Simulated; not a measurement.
The electronic bands computed for blue phosphorene 6 layers, AA'.

Level of theory: plane-wave DFT, PBE-D3(BJ), built-in PAW. Settings: cutoff 420 eV, 18×18×1 k-mesh, smearing width 0.02585 eV, 6 layers, stack 6-layer blue phosphorene (AA'), PAW set soft 2. The program's warnings: xc potential rough in thin density. Semilocal functionals give gaps that are too small, and excitons are not included.

Electronic bands along the path, in eV, zero at the Fermi level of the run, which the smearing sets inside the gap:

| point | band 27 | band 28 | band 29 | band 30 | band 31 | band 32 | band 33 | band 34 |
| --- | --- | --- | --- | --- | --- | --- | --- | --- |
| Γ | -1.18 | -1.18 | -1.05 | -0.72 | 2.80 | 2.80 | 2.82 | 2.82 |
| halfway | -1.42 | -1.10 | -0.81 | -0.60 | 0.99 | 1.03 | 1.10 | 1.18 |
| M | -2.66 | -2.52 | -2.39 | -2.30 | 0.75 | 0.79 | 0.85 | 0.90 |
| halfway | -2.57 | -2.44 | -2.32 | -2.24 | 1.38 | 1.50 | 1.66 | 1.84 |
| K | -2.72 | -2.70 | -2.68 | -2.67 | 0.63 | 0.71 | 0.84 | 0.97 |
| halfway | -1.35 | -1.06 | -0.81 | -0.62 | 2.06 | 2.15 | 2.29 | 2.45 |
| Γ | -1.18 | -1.18 | -1.05 | -0.72 | 2.80 | 2.80 | 2.82 | 2.82 |

Question: Read off the main features.

The 60 valence electrons fill 30 bands exactly, which allows a gap. The path shows an indirect gap of 1.03 eV (valence top between K and Γ, conduction bottom between Γ and M). The least direct gap is 1.46 eV.

Wall times in the study that this comes from, which may hold more runs than are used here (PBE-D3(BJ), P, 12 atoms, cutoff 420 eV), all on 4 threads of Arm Neoverse V1, shared host:

| run | k-mesh | runs | wall time |
| --- | --- | --- | --- |
| cell relaxation | 12×12×1 | 1 | 4.8 min |
| SCF, bands and DOS | 18×18×1 | 1 | 36 s |
| SCF and bands | 18×18×1 | 4 | 38 to 47 s each |

[Hosts, paths, dates, database ids (printed as entryN), source tags and the programs' standing remarks are cut or masked in the printed files.]

[Maps of the electrostatic potential energy from the program leave out the sawtooth potential of an applied field or a dipole correction, so their vacuum need not be flat; planar profiles and work functions include it.]
